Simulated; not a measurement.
# Simulated STM of Pt(110)-(2x1)-Fe surface alloy

Aim: Tersoff-Hamann images and vacuum spectra of Pt(110)-(2x1)-Fe surface alloy.

Program: an electronic-structure code. Level of theory: plane-wave DFT, LDA, built-in PAW, in the first sound run; inputs show where later runs differ. Results are calculated unless marked as measured.

## Step 1: The structure

The cell holds 10 atoms: 9 Pt and 1 Fe. Its edges and angles: a = 3.920 Å, b = 5.544 Å, c = 22.844 Å, α = 90.0°, β = 90.0°, γ = 90.0°. Vacuum lies along c.

## Step 2: Relaxing the slab

The structure is relaxed first, because levels and dipoles at a surface follow the positions of the outer atoms.

input.yaml

```yaml
crystal:
  lattice:
    - [3.92, 0.0, 0.0]
    - [0.0, 5.5437171645, 0.0]
    - [0.0, 0.0, 22.8437171645]
  atoms:
    - { symbol: Pt, position: [0.0, 0.0, 0.3720935581] }
    - { symbol: Pt, position: [0.0, 0.5, 0.3720935581] }
    - { symbol: Pt, position: [0.5, 0.25, 0.4327636006] }
    - { symbol: Pt, position: [0.5, 0.75, 0.4327636006] }
    - { symbol: Pt, position: [0.0, 0.0, 0.4934336431] }
    - { symbol: Pt, position: [0.0, 0.5, 0.4934336431] }
    - { symbol: Pt, position: [0.5, 0.25, 0.5541036856] }
    - { symbol: Pt, position: [0.5, 0.75, 0.5541036856] }
    - { symbol: Pt, position: [0.0, 0.0, 0.6147737281] }
    - { symbol: Fe, position: [0.0, 0.5, 0.6279064419], spin: 3.0 }
magnetization:
  spin_polarized: true
kpoints:
  mp_grid: { grid: [7, 5, 1] }
hamiltonian:
  xc: lda
scf:
  occupations: { method: fermi_dirac, width: 0.1 }
  convergence: { dr2_threshold: 1.0e-08 }
efield:
  axis: 3
  dipole_correction: true
  ramp_position: 0.97
  ramp_width: 0.06
relax:
  f_tol: 0.015
  max_steps: 90
  constraints: [{ sites: [0, 1, 2, 3] }]
output:
  write_potential: true
  write_density: true
  volumetric_format: npy
```

Run with:

```sh
$ dft run input.yaml --threads 4 --pin off --max-ram 6144MiB --backend cpu --events-out ev --progress --plain --runs-dir out
```

Numbers of over 12 decimals in the logs are rounded to 6 here.

Log:

```text
Engine: dft, aarch64-unknown-linux-gnu
Pseudopotentials: kind: paw
Pseudopotential: Pt, paw, valence charge 18, recommended cutoff 420 eV (normal), Pt.paw
Pseudopotential: Fe, paw, valence charge 16, recommended cutoff 420 eV (normal), Fe.paw
Functional definition: SPW92
  exchange = slater_x
  correlation = pw_c
Crystal: 10 atoms, lattice volume = 496.425 Å³
Basis set: ecut = 420 eV, 9743 PW (Γ)
Bands: 109, of which v1, the nominal top of the filled ones, is band 89 counted from 1 (88 counted from 0)
Symmetry: 4 space group operations
k-points: 12 of 35
Non-local potential: Pt, projectors of the file, l = 0: 3, l = 1: 2, l = 2: 2, l = 3: 1
Non-local potential: Fe, projectors of the file, l = 0: 3, l = 1: 2, l = 2: 3, l = 3: 1
PAW form: soft (Blöchl's): semilocal exchange-correlation on the pseudo side does not see the compensation charge
PAW frozen core: Pt, regenerated for the run's functional, and the local potential with it (the file was generated under x = pbe(κ = 0.804, μ = 0.219515), c = pbe(β = 0.066725))
PAW frozen core: Fe, regenerated for the run's functional, and the local potential with it (the file was generated under x = pbe(κ = 0.804, μ = 0.219515), c = pbe(β = 0.066725))
PAW one-centre angular grid: Pt, 590 points (default); XC on 64 Gauss nodes
PAW one-centre angular grid: Fe, 590 points (default); XC on 64 Gauss nodes
Initial density: superposition of atomic densities (neutral atoms: chi_scale 0, normalization atom)
Starting moments: Σ|m| = 3 μB on 1 of 10 sites
Initial wavefunctions: pseudopotential atomic-orbital guess
Functional: x = slater, c = lda
SCF iter   1: F=—  HF=-114620.588698 eV  |F-HF|=—  |Δ(HF+E_count)|=         —  Δρ=2.95e-2 (↑2.95e-2 ↓2.88e-2)  dr2=2.12e1  dr2_m=2.73e-1  M=3.573 μB ∫|m|=3.695 μB  β_m=1.00  ethr=3.10e-3  p=-0.000 e·Å  D=-2.68e-6 V/Å  ΔV_dip=0.00 eV  dr2_dipole=2.22e-1  V_vac-E_F(+/−)=5.07/5.07 eV  ⟨swp⟩=7.8  Hψ=11223  notcnv=0  defer=50
Mixer restart at iter 1: flushing history
efield: sawtooth ramp at fractional position 0.9700 (set: `efield.ramp_position`, or a place that a band, a saddle search or an elastic batch's reference lends), width 0.0600; the density the first Hamiltonian is built on has a dipole p = -0.000 e·Å; the dipole correction subtracts the counter field D = -2.68e-6 V/Å, which shifts the + side's vacuum level by +0.00 eV against the − side's; the planar-averaged density in the ramp window peaks in size at 5.3e-6 e/Å³
preconditioner: auto → LDOS  [metal: Δε(μ)=0.013 eV  Ē_g=6.567 eV  σ=0.100 eV  W_gap=0.03  n_scr=110 (ndim 8)  ℏωp=16.5 eV  f_vac=0.614  D(μ)=16.88/eV (n_scr^D=136)]
spin=Collinear: LDOS preconditioning applied to the charge; magnetization (m = ρ↑ − ρ↓) channel mixes plain (no charge-response kernel on spin).
SCF iter   2: F=—  HF=-114617.618816 eV  |F-HF|=—  |Δ(HF+E_count)|=    2.97e0  Δρ=1.47e-2 (↑1.47e-2 ↓1.46e-2)  dr2=6.59e0  dr2_m=2.80e-2  M=3.835 μB ∫|m|=3.966 μB  β_m=0.42  ethr=3.10e-3  p=0.028 e·Å  D=1.03e-2 V/Å  ΔV_dip=-0.24 eV  dr2_dipole=2.46e-2  V_vac-E_F(+/−)=5.02/5.26 eV  ⟨swp⟩=2.0  Hψ=4540  notcnv=0  defer=100
density mixer auto → msr1: a metal under ldos (density of states about μ 2.44 of a free-electron gas's, 110 screened modes)
SCF iter   3: F=—  HF=-114617.056125 eV  |F-HF|=—  |Δ(HF+E_count)|=   5.63e-1  Δρ=4.77e-3 (↑4.74e-3 ↓4.77e-3)  dr2=7.77e-1  dr2_m=7.50e-3  M=4.138 μB ∫|m|=4.272 μB  β_m=0.56  ethr=3.10e-3  p=0.072 e·Å  D=2.64e-2 V/Å  ΔV_dip=-0.60 eV  dr2_dipole=3.51e-2  V_vac-E_F(+/−)=4.96/5.57 eV  ⟨swp⟩=2.0  Hψ=4022  notcnv=0  defer=100
SCF iter   4: F=—  HF=-114617.109088 eV  |F-HF|=—  |Δ(HF+E_count)|=   5.30e-2  Δρ=2.02e-3 (↑1.92e-3 ↓2.02e-3)  dr2=2.37e-1  dr2_m=1.37e-3  M=4.215 μB ∫|m|=4.335 μB  β_m=0.63  ethr=4.36e-4  p=0.097 e·Å  D=3.53e-2 V/Å  ΔV_dip=-0.81 eV  dr2_dipole=1.99e-2  V_vac-E_F(+/−)=4.85/5.65 eV  ⟨swp⟩=2.0  Hψ=3567  notcnv=0  defer=116
SCF iter   5: F=—  HF=-114617.098445 eV  |F-HF|=—  |Δ(HF+E_count)|=         —  Δρ=1.10e-3 (↑8.02e-4 ↓1.10e-3)  dr2=2.27e-2  dr2_m=1.24e-3  M=4.226 μB ∫|m|=4.337 μB  β_m=0.63  ethr=1.33e-4  p=0.118 e·Å  D=4.29e-2 V/Å  ΔV_dip=-0.98 eV  dr2_dipole=4.45e-4  V_vac-E_F(+/−)=4.78/5.76 eV  ⟨swp⟩=2.0  Hψ=3692  notcnv=0  defer=125
SCF iter   6: F=—  HF=-114617.097485 eV  |F-HF|=—  |Δ(HF+E_count)|=   9.60e-4  Δρ=4.01e-4 (↑3.75e-4 ↓4.01e-4)  dr2=9.31e-3  dr2_m=1.04e-4  M=4.248 μB ∫|m|=4.356 μB  β_m=0.70  ethr=1.27e-5  p=0.120 e·Å  D=4.38e-2 V/Å  ΔV_dip=-1.00 eV  dr2_dipole=3.52e-5  V_vac-E_F(+/−)=4.76/5.76 eV  ⟨swp⟩=1.9  Hψ=3434  notcnv=0  defer=124
SCF iter   7: F=—  HF=-114617.097669 eV  |F-HF|=—  |Δ(HF+E_count)|=   1.84e-4  Δρ=2.69e-4 (↑2.44e-4 ↓2.69e-4)  dr2=2.30e-3  dr2_m=2.36e-5  M=4.264 μB ∫|m|=4.371 μB  β_m=0.64  ethr=5.23e-6  p=0.123 e·Å  D=4.47e-2 V/Å  ΔV_dip=-1.02 eV  dr2_dipole=9.40e-6  V_vac-E_F(+/−)=4.75/5.77 eV  ⟨swp⟩=1.7  Hψ=2797  notcnv=0  defer=125
SCF iter   8: F=—  HF=-114617.097556 eV  |F-HF|=—  |Δ(HF+E_count)|=   1.13e-4  Δρ=1.02e-4 (↑1.02e-4 ↓8.21e-5)  dr2=2.57e-4  dr2_m=1.26e-5  M=4.280 μB ∫|m|=4.386 μB  β_m=0.81  ethr=1.29e-6  p=0.124 e·Å  D=4.51e-2 V/Å  ΔV_dip=-1.03 eV  dr2_dipole=1.19e-6  V_vac-E_F(+/−)=4.74/5.78 eV  ⟨swp⟩=2.0  Hψ=3202  notcnv=0  defer=126
SCF iter   9: F=—  HF=-114617.097585 eV  |F-HF|=—  |Δ(HF+E_count)|=   2.90e-5  Δρ=8.16e-5 (↑3.48e-5 ↓8.16e-5)  dr2=1.22e-4  dr2_m=7.79e-6  M=4.291 μB ∫|m|=4.397 μB  β_m=0.70  ethr=1.45e-7  p=0.124 e·Å  D=4.51e-2 V/Å  ΔV_dip=-1.03 eV  dr2_dipole=2.14e-5  V_vac-E_F(+/−)=4.74/5.78 eV  ⟨swp⟩=2.0  Hψ=3688  notcnv=0  defer=126
SCF iter  10: F=—  HF=-114617.097585 eV  |F-HF|=—  |Δ(HF+E_count)|=   1.48e-7  Δρ=3.89e-5 (↑2.92e-5 ↓3.89e-5)  dr2=5.08e-5  dr2_m=1.22e-6  M=4.293 μB ∫|m|=4.399 μB  β_m=0.76  ethr=6.87e-8  p=0.124 e·Å  D=4.51e-2 V/Å  ΔV_dip=-1.03 eV  dr2_dipole=5.59e-6  V_vac-E_F(+/−)=4.74/5.78 eV  ⟨swp⟩=1.1  Hψ=2669  notcnv=0  defer=126
SCF iter  11: F=—  HF=-114617.097586 eV  |F-HF|=—  |Δ(HF+E_count)|=   6.67e-7  Δρ=3.45e-5 (↑7.74e-6 ↓3.45e-5)  dr2=1.64e-5  dr2_m=1.04e-6  M=4.294 μB ∫|m|=4.400 μB  β_m=0.68  ethr=2.85e-8  p=0.124 e·Å  D=4.51e-2 V/Å  ΔV_dip=-1.03 eV  dr2_dipole=2.59e-6  V_vac-E_F(+/−)=4.74/5.77 eV  ⟨swp⟩=2.0  Hψ=3347  notcnv=0  defer=126
SCF iter  12: F=—  HF=-114617.097586 eV  |F-HF|=—  |Δ(HF+E_count)|=   1.14e-8  Δρ=1.74e-5 (↑4.67e-6 ↓1.74e-5)  dr2=3.88e-6  dr2_m=2.81e-7  M=4.295 μB ∫|m|=4.401 μB  β_m=0.84  ethr=9.24e-9  p=0.124 e·Å  D=4.51e-2 V/Å  ΔV_dip=-1.03 eV  dr2_dipole=6.31e-7  V_vac-E_F(+/−)=4.75/5.77 eV  ⟨swp⟩=1.2  Hψ=2799  notcnv=0  defer=126
[...]
preconditioner: auto → LDOS  [metal: Δε(μ)=0.014 eV  Ē_g=6.952 eV  σ=0.100 eV  W_gap=0.03  n_scr=78 (ndim 8)  ℏωp=16.5 eV  f_vac=0.635  D(μ)=15.08/eV (n_scr^D=118)]
spin=Collinear: LDOS preconditioning applied to the charge; magnetization (m = ρ↑ − ρ↓) channel mixes plain (no charge-response kernel on spin).
SCF iter   2: F=—  HF=-114618.670652 eV  |F-HF|=—  |Δ(HF+E_count)|=   7.65e-4  Δρ=2.76e-5 (↑2.76e-5 ↓2.74e-5)  dr2=9.00e-6  dr2_m=2.35e-8  M=4.395 μB ∫|m|=4.531 μB  β_m=0.39  ethr=1.08e-8  p=0.067 e·Å  D=2.45e-2 V/Å  ΔV_dip=-0.56 eV  dr2_dipole=2.47e-7  V_vac-E_F(+/−)=4.99/5.55 eV  ⟨swp⟩=2.0  Hψ=4077  notcnv=0  defer=121
density mixer auto → msr1: a metal under ldos (density of states about μ 2.21 of a free-electron gas's, 110 screened modes)
SCF iter   3: F=—  HF=-114618.670650 eV  |F-HF|=—  |Δ(HF+E_count)|=   1.85e-6  Δρ=1.71e-5 (↑1.71e-5 ↓1.28e-5)  dr2=2.39e-6  dr2_m=4.95e-7  M=4.396 μB ∫|m|=4.531 μB  β_m=0.70  ethr=5.06e-9  p=0.067 e·Å  D=2.45e-2 V/Å  ΔV_dip=-0.56 eV  dr2_dipole=1.59e-7  V_vac-E_F(+/−)=4.99/5.55 eV  ⟨swp⟩=1.1  Hψ=2618  notcnv=0  defer=121
SCF iter   4: F=—  HF=-114618.670651 eV  |F-HF|=—  |Δ(HF+E_count)|=   6.19e-7  Δρ=3.81e-6 (↑3.07e-6 ↓3.81e-6)  dr2=3.03e-7  dr2_m=6.37e-9  M=4.396 μB ∫|m|=4.531 μB  β_m=0.67  ethr=1.35e-9  p=0.067 e·Å  D=2.45e-2 V/Å  ΔV_dip=-0.56 eV  dr2_dipole=1.39e-8  V_vac-E_F(+/−)=5.00/5.55 eV  ⟨swp⟩=2.3  Hψ=4520  notcnv=0  defer=121
SCF iter   5: F=—  HF=-114618.670651 eV  |F-HF|=—  |Δ(HF+E_count)|=   1.48e-7  Δρ=2.53e-6 (↑2.53e-6 ↓1.68e-6)  dr2=1.52e-7  dr2_m=5.83e-9  M=4.396 μB ∫|m|=4.531 μB  β_m=0.59  ethr=1.70e-10  p=0.067 e·Å  D=2.45e-2 V/Å  ΔV_dip=-0.56 eV  dr2_dipole=1.36e-8  V_vac-E_F(+/−)=5.00/5.55 eV  ⟨swp⟩=2.1  Hψ=4548  notcnv=0  defer=121
SCF iter   6: F=—  HF=-114618.670651 eV  |F-HF|=—  |Δ(HF+E_count)|=   5.80e-8  Δρ=1.28e-6 (↑1.28e-6 ↓1.20e-6)  dr2=5.17e-8  dr2_m=1.60e-9  M=4.396 μB ∫|m|=4.531 μB  β_m=0.52  ethr=8.53e-11  p=0.067 e·Å  D=2.45e-2 V/Å  ΔV_dip=-0.56 eV  dr2_dipole=2.65e-9  V_vac-E_F(+/−)=5.00/5.55 eV  ⟨swp⟩=2.0  Hψ=3648  notcnv=0  defer=120
SCF iter   7: F=—  HF=-114618.670651 eV  |F-HF|=—  |Δ(HF+E_count)|=   1.85e-8  Δρ=7.23e-7 (↑7.23e-7 ↓6.01e-7)  dr2=1.17e-8  dr2_m=2.82e-10  M=4.396 μB ∫|m|=4.531 μB  β_m=0.72  ethr=2.91e-11  p=0.067 e·Å  D=2.45e-2 V/Å  ΔV_dip=-0.56 eV  dr2_dipole=2.81e-12  V_vac-E_F(+/−)=5.00/5.55 eV  ⟨swp⟩=1.5  Hψ=2964  notcnv=0  defer=120
SCF iter   8: F=—  HF=-114618.670651 eV  |F-HF|=—  |Δ(HF+E_count)|=   5.36e-9  Δρ=2.86e-7 (↑2.32e-7 ↓2.86e-7)  dr2=2.02e-9  dr2_m=6.10e-11  M=4.396 μB ∫|m|=4.531 μB  β_m=0.69  ethr=6.60e-12  p=0.067 e·Å  D=2.45e-2 V/Å  ΔV_dip=-0.56 eV  dr2_dipole=1.94e-11  V_vac-E_F(+/−)=5.00/5.55 eV  ⟨swp⟩=2.0  Hψ=3731  notcnv=0  defer=120
SCF iter   9: F=-114618.670651 eV  HF=-114618.670651 eV  |F-HF|=7.28e-11  |Δ(HF+E_count)|=   2.20e-9  Δρ=1.37e-7 (↑1.23e-7 ↓1.37e-7)  dr2=3.98e-10  dr2_m=3.86e-11  M=4.396 μB ∫|m|=4.531 μB  ethr=1.14e-12  p=0.067 e·Å  D=2.45e-2 V/Å  ΔV_dip=-0.56 eV  dr2_dipole=5.65e-12  V_vac-E_F(+/−)=5.00/5.55 eV  ⟨swp⟩=6.1  Hψ=14817  notcnv=0
SCF 7 converged in 9 iterations: F = -114618.670651 eV  dr2 = 3.98e-10
relax step   7: F+E_penalty+E_count = -114618.67065132 eV  Δ(F+E_penalty+E_count) = -4.336e-5 eV  max|allowed force component| = 1.480e-3 eV/Å  Δτ_max = 0.0015 Å  (9 SCF iters, accepted)
NSCF: frozen V_eff on 12 k-points
the band table was solved once a step of the walk had ended and its energy, with any forces and stress, was formed, with the checks that follow a solve (12810 applications of the Hamiltonian). They found nothing against the state; the energy, forces and stress were not computed again (output.eigenvalues in the input reference)
WARN: The output density's exchange-correlation potential varies sharply where the density is thin. Do not read a vacuum level from v_tot or v_xc, or from such a field of the output density. On a cell that repeats whose density bears no net charge and no dipole along the vacuum's axis use v_es (v_loc + v_h of the components); under efield.dipole_correction with no amplitude use v_es + v_field, which holds any externa [...]
SCF converged after 9 iterations
Magnetization: 4.3958 μB (91.1979 up, 86.8021 down)
Absolute magnetization: 4.5321 μB (∫|ρ↑−ρ↓|, with the PAW one-centre terms)
Spin contamination: 0.7120 ħ² per cell (⟨S²⟩ above its minimum at these occupations)
Per-site moments (μB) at R_I (Å): [(0.030714, 1.096171), (0.028053, 1.127041), (0.034952, 1.120528), (0.034952, 1.120528), (0.044269, 1.076249), (0.200159, 1.014008), (0.239441, 1.052336), (0.239441, 1.052336), (0.207901, 1.076249), (3.138717, 1.014008)]
Free energy (F): -114618.670651 eV
Harris-Foulkes:  -114618.670651 eV  (|F-HF|=7.28e-11)
Internal energy: -114618.185494 eV  (E = F + TS)
E sigma→0 (E₀):  -114618.428073 eV
Entropy (-TS):   -0.485157 eV (-48.516 meV/atom)
Fermi energy:    3.014778 eV
Dipole field:    D = 0.024455 V/Å  (p = 0.067091 e·Å, saw-weighted, corrected)
Work function:   Φ+ = 4.9952 eV   Φ− = 5.5538 eV
Levels:          The Fermi level and band energies are counted from a zero that moves with the ramp; work functions are not
--- Per-component energies (eV) ---
  E_band       = -4880.108297
  E_kinetic    = 6084.176929
  E_local      = -269080.517851  (includes V_loc(G=0)·N_el)
  E_nonlocal   = 2095.036578
  E_hartree    = 130921.410596
  E_xc         = -2450.162674
  E_vxc        = -2862.539871  (∫ρ·V_xc dr)
  E_paw        = -83909.108202  (= ΣΔE_a)
  E_vpaw       = -2960.114643  (= ΣTr[D̂ρ^β])
  E_aug_tail   = 0.002422  (compensation charges beyond the density's cutoff)
  E_efield     = 0.000820  (sawtooth field / dipole correction)
  E_vefield    = 1.025589  (∫n·V_field dr)
  E_ewald      = 101716.399526
  E_core_change = 4.576361  (= ΣΔE_core)
  E_smearing   = -0.485157  (= −TS)
  E_closure    = 0.000000  (closes the sum)
  Σ components = -114618.670651   (vs F -114618.670651, Δ=0.00e0)
--- Forces (eV/Å), atoms counted from 1 ---
  atom   1  Pt    -0.00000000    -0.00000000     1.17103626
  atom   2  Pt    -0.00000000    -0.00000000     1.11469187
  atom   3  Pt     0.00000000     0.15020167    -1.14234584
  atom   4  Pt     0.00000000    -0.15020167    -1.14234584
  atom   5  Pt     0.00000000     0.00000000    -0.00087419
  atom   6  Pt     0.00000000     0.00000000    -0.00032492
  atom   7  Pt    -0.00000000    -0.00055348    -0.00023111
  atom   8  Pt     0.00000000     0.00055348    -0.00023111
  atom   9  Pt     0.00000000     0.00000000    -0.00071384
  atom  10  Fe    -0.00000000    -0.00000000     0.00148017
  max |Σ_I F_I| component: 1.41e-4 eV/Å
--- Band table (eV; the first three rows and the last of 24) ---
  k-point 0 ↑: bands = [... 85 lower, 2.5877, 2.7611, 2.8742, 2.8773, 3.0011, 3.0529, 3.3544, 3.5180, ... 16 higher]
  k-point 1 ↑: bands = [... 85 lower, 2.4454, 2.5525, 2.8077, 2.9082, 2.9652, 3.0240, 3.1277, 3.1289, ... 16 higher]
  k-point 2 ↑: bands = [... 85 lower, 2.2847, 2.3014, 2.3773, 2.4745, 2.6808, 2.8023, 3.1056, 3.1755, ... 16 higher]
  k-point 11 ↓: bands = [... 85 lower, 2.4962, 2.7221, 2.8960, 3.0372, 3.3894, 3.5252, 3.6476, 3.9056, ... 16 higher]
--- Relaxed structure (7 steps of the walk, 7 accepted, 0 SCFs on fresh bases) ---
  F+E_penalty+E_count = -114618.67065132 eV   max|allowed force component| = 1.480e-3 eV/Å
  atoms:
    - { symbol: Pt, position: [0.0, 0.0, 0.372094] }
    - { symbol: Pt, position: [0.0, 0.500000, 0.372094] }
    - { symbol: Pt, position: [0.5, 0.250000, 0.432764] }
    - { symbol: Pt, position: [0.5, 0.75, 0.432764] }
    - { symbol: Pt, position: [1.6210549731092201e-18, 0, 0.488423] }
    - { symbol: Pt, position: [5.613153732521804e-19, 0.500000, 0.491698] }
    - { symbol: Pt, position: [0.5, 0.257543, 0.558713] }
    - { symbol: Pt, position: [0.5, 0.742457, 0.558713] }
    - { symbol: Pt, position: [3.926058186955395e-18, 0, 0.602637] }
    - { symbol: Fe, position: [9.251319947106656e-18, 0.500000, 0.599308] }
```

It took 6.5 min on 4 threads of Arm Neoverse V1, shared host; peak memory 1.8 GiB.

The steps of the relaxation:

| step | energy less that of the first step (eV) | largest force component (eV/Å) |
| --- | --- | --- |
| 1 | 0.0000 | 2.6133 |
| 2 | -0.8433 | 2.3472 |
| 3 | -1.3390 | 1.3926 |
| 4 | -1.5517 | 0.3074 |
| 5 | -1.5723 | 0.0701 |
| 6 | -1.5730 | 0.0279 |
| 7 | -1.5731 | 0.0015 |

Forces are held to the 4 operations that the run works with; a distortion that breaks them can't arise in this run.

The atoms that moved most (Å):

```csv
atom,dx,dy,dz,length
Fe10,0.000,0.000,-0.653,0.653
Pt9,0.000,0.000,-0.277,0.277
Pt5,0.000,0.000,-0.114,0.114
Pt7,0.000,0.042,0.105,0.113
Pt8,0.000,-0.042,0.105,0.113
Pt6,0.000,0.000,-0.040,0.040
```

Final coordinates:

```cif
data_structure
_symmetry_space_group_name_H-M 'P 1'
_symmetry_Int_Tables_number 1
_cell_length_a 3.9200
_cell_length_b 5.5437
_cell_length_c 22.8437
_cell_angle_alpha 90.000
_cell_angle_beta 90.000
_cell_angle_gamma 90.000
_cell_volume 496.43
loop_
_atom_site_label
_atom_site_type_symbol
_atom_site_fract_x
_atom_site_fract_y
_atom_site_fract_z
_atom_site_occupancy
Pt1 Pt 0.00000 0.00000 0.37209 1
Pt2 Pt 0.00000 0.50000 0.37209 1
Pt3 Pt 0.50000 0.25000 0.43276 1
Pt4 Pt 0.50000 0.75000 0.43276 1
Pt5 Pt 0.00000 0.00000 0.48842 1
Pt6 Pt 0.00000 0.50000 0.49170 1
Pt7 Pt 0.50000 0.25754 0.55871 1
Pt8 Pt 0.50000 0.74246 0.55871 1
Pt9 Pt 0.00000 0.00000 0.60264 1
Fe10 Fe 0.00000 0.50000 0.59931 1
```

Numbers from this step:

- energy at zero smearing: -114618.4281 eV
- total moment: 4.396 μB
- work function, upper face: 4.995 eV
- work function, lower face: 5.554 eV
- dipole along the normal: 0.06709 e·Å
- step between the vacuum levels: -0.5587 eV

Site moment by atom:

```csv
atom,site moment (μB)
Pt1,0.03
Pt2,0.03
Pt3,0.03
Pt4,0.03
Pt5,0.04
Pt6,0.20
Pt7,0.24
Pt8,0.24
Pt9,0.21
Fe10,3.14
```

The relaxation took 7 steps and lowered the energy by 1.6 eV; the largest force on the free atoms ends at 0.0015 eV/Å.

The work function of the upper face is 5.00 eV.

[end of part 1 of 3]

[Logs are printed without paths, hosts, clocks, repeated set-up lines and the standing remarks that a program may print on its own settings, such as how far it seeks lower states.]

[Hosts, paths, dates, database ids (printed as entryN), source tags and the programs' standing remarks are cut or masked in the printed files.]
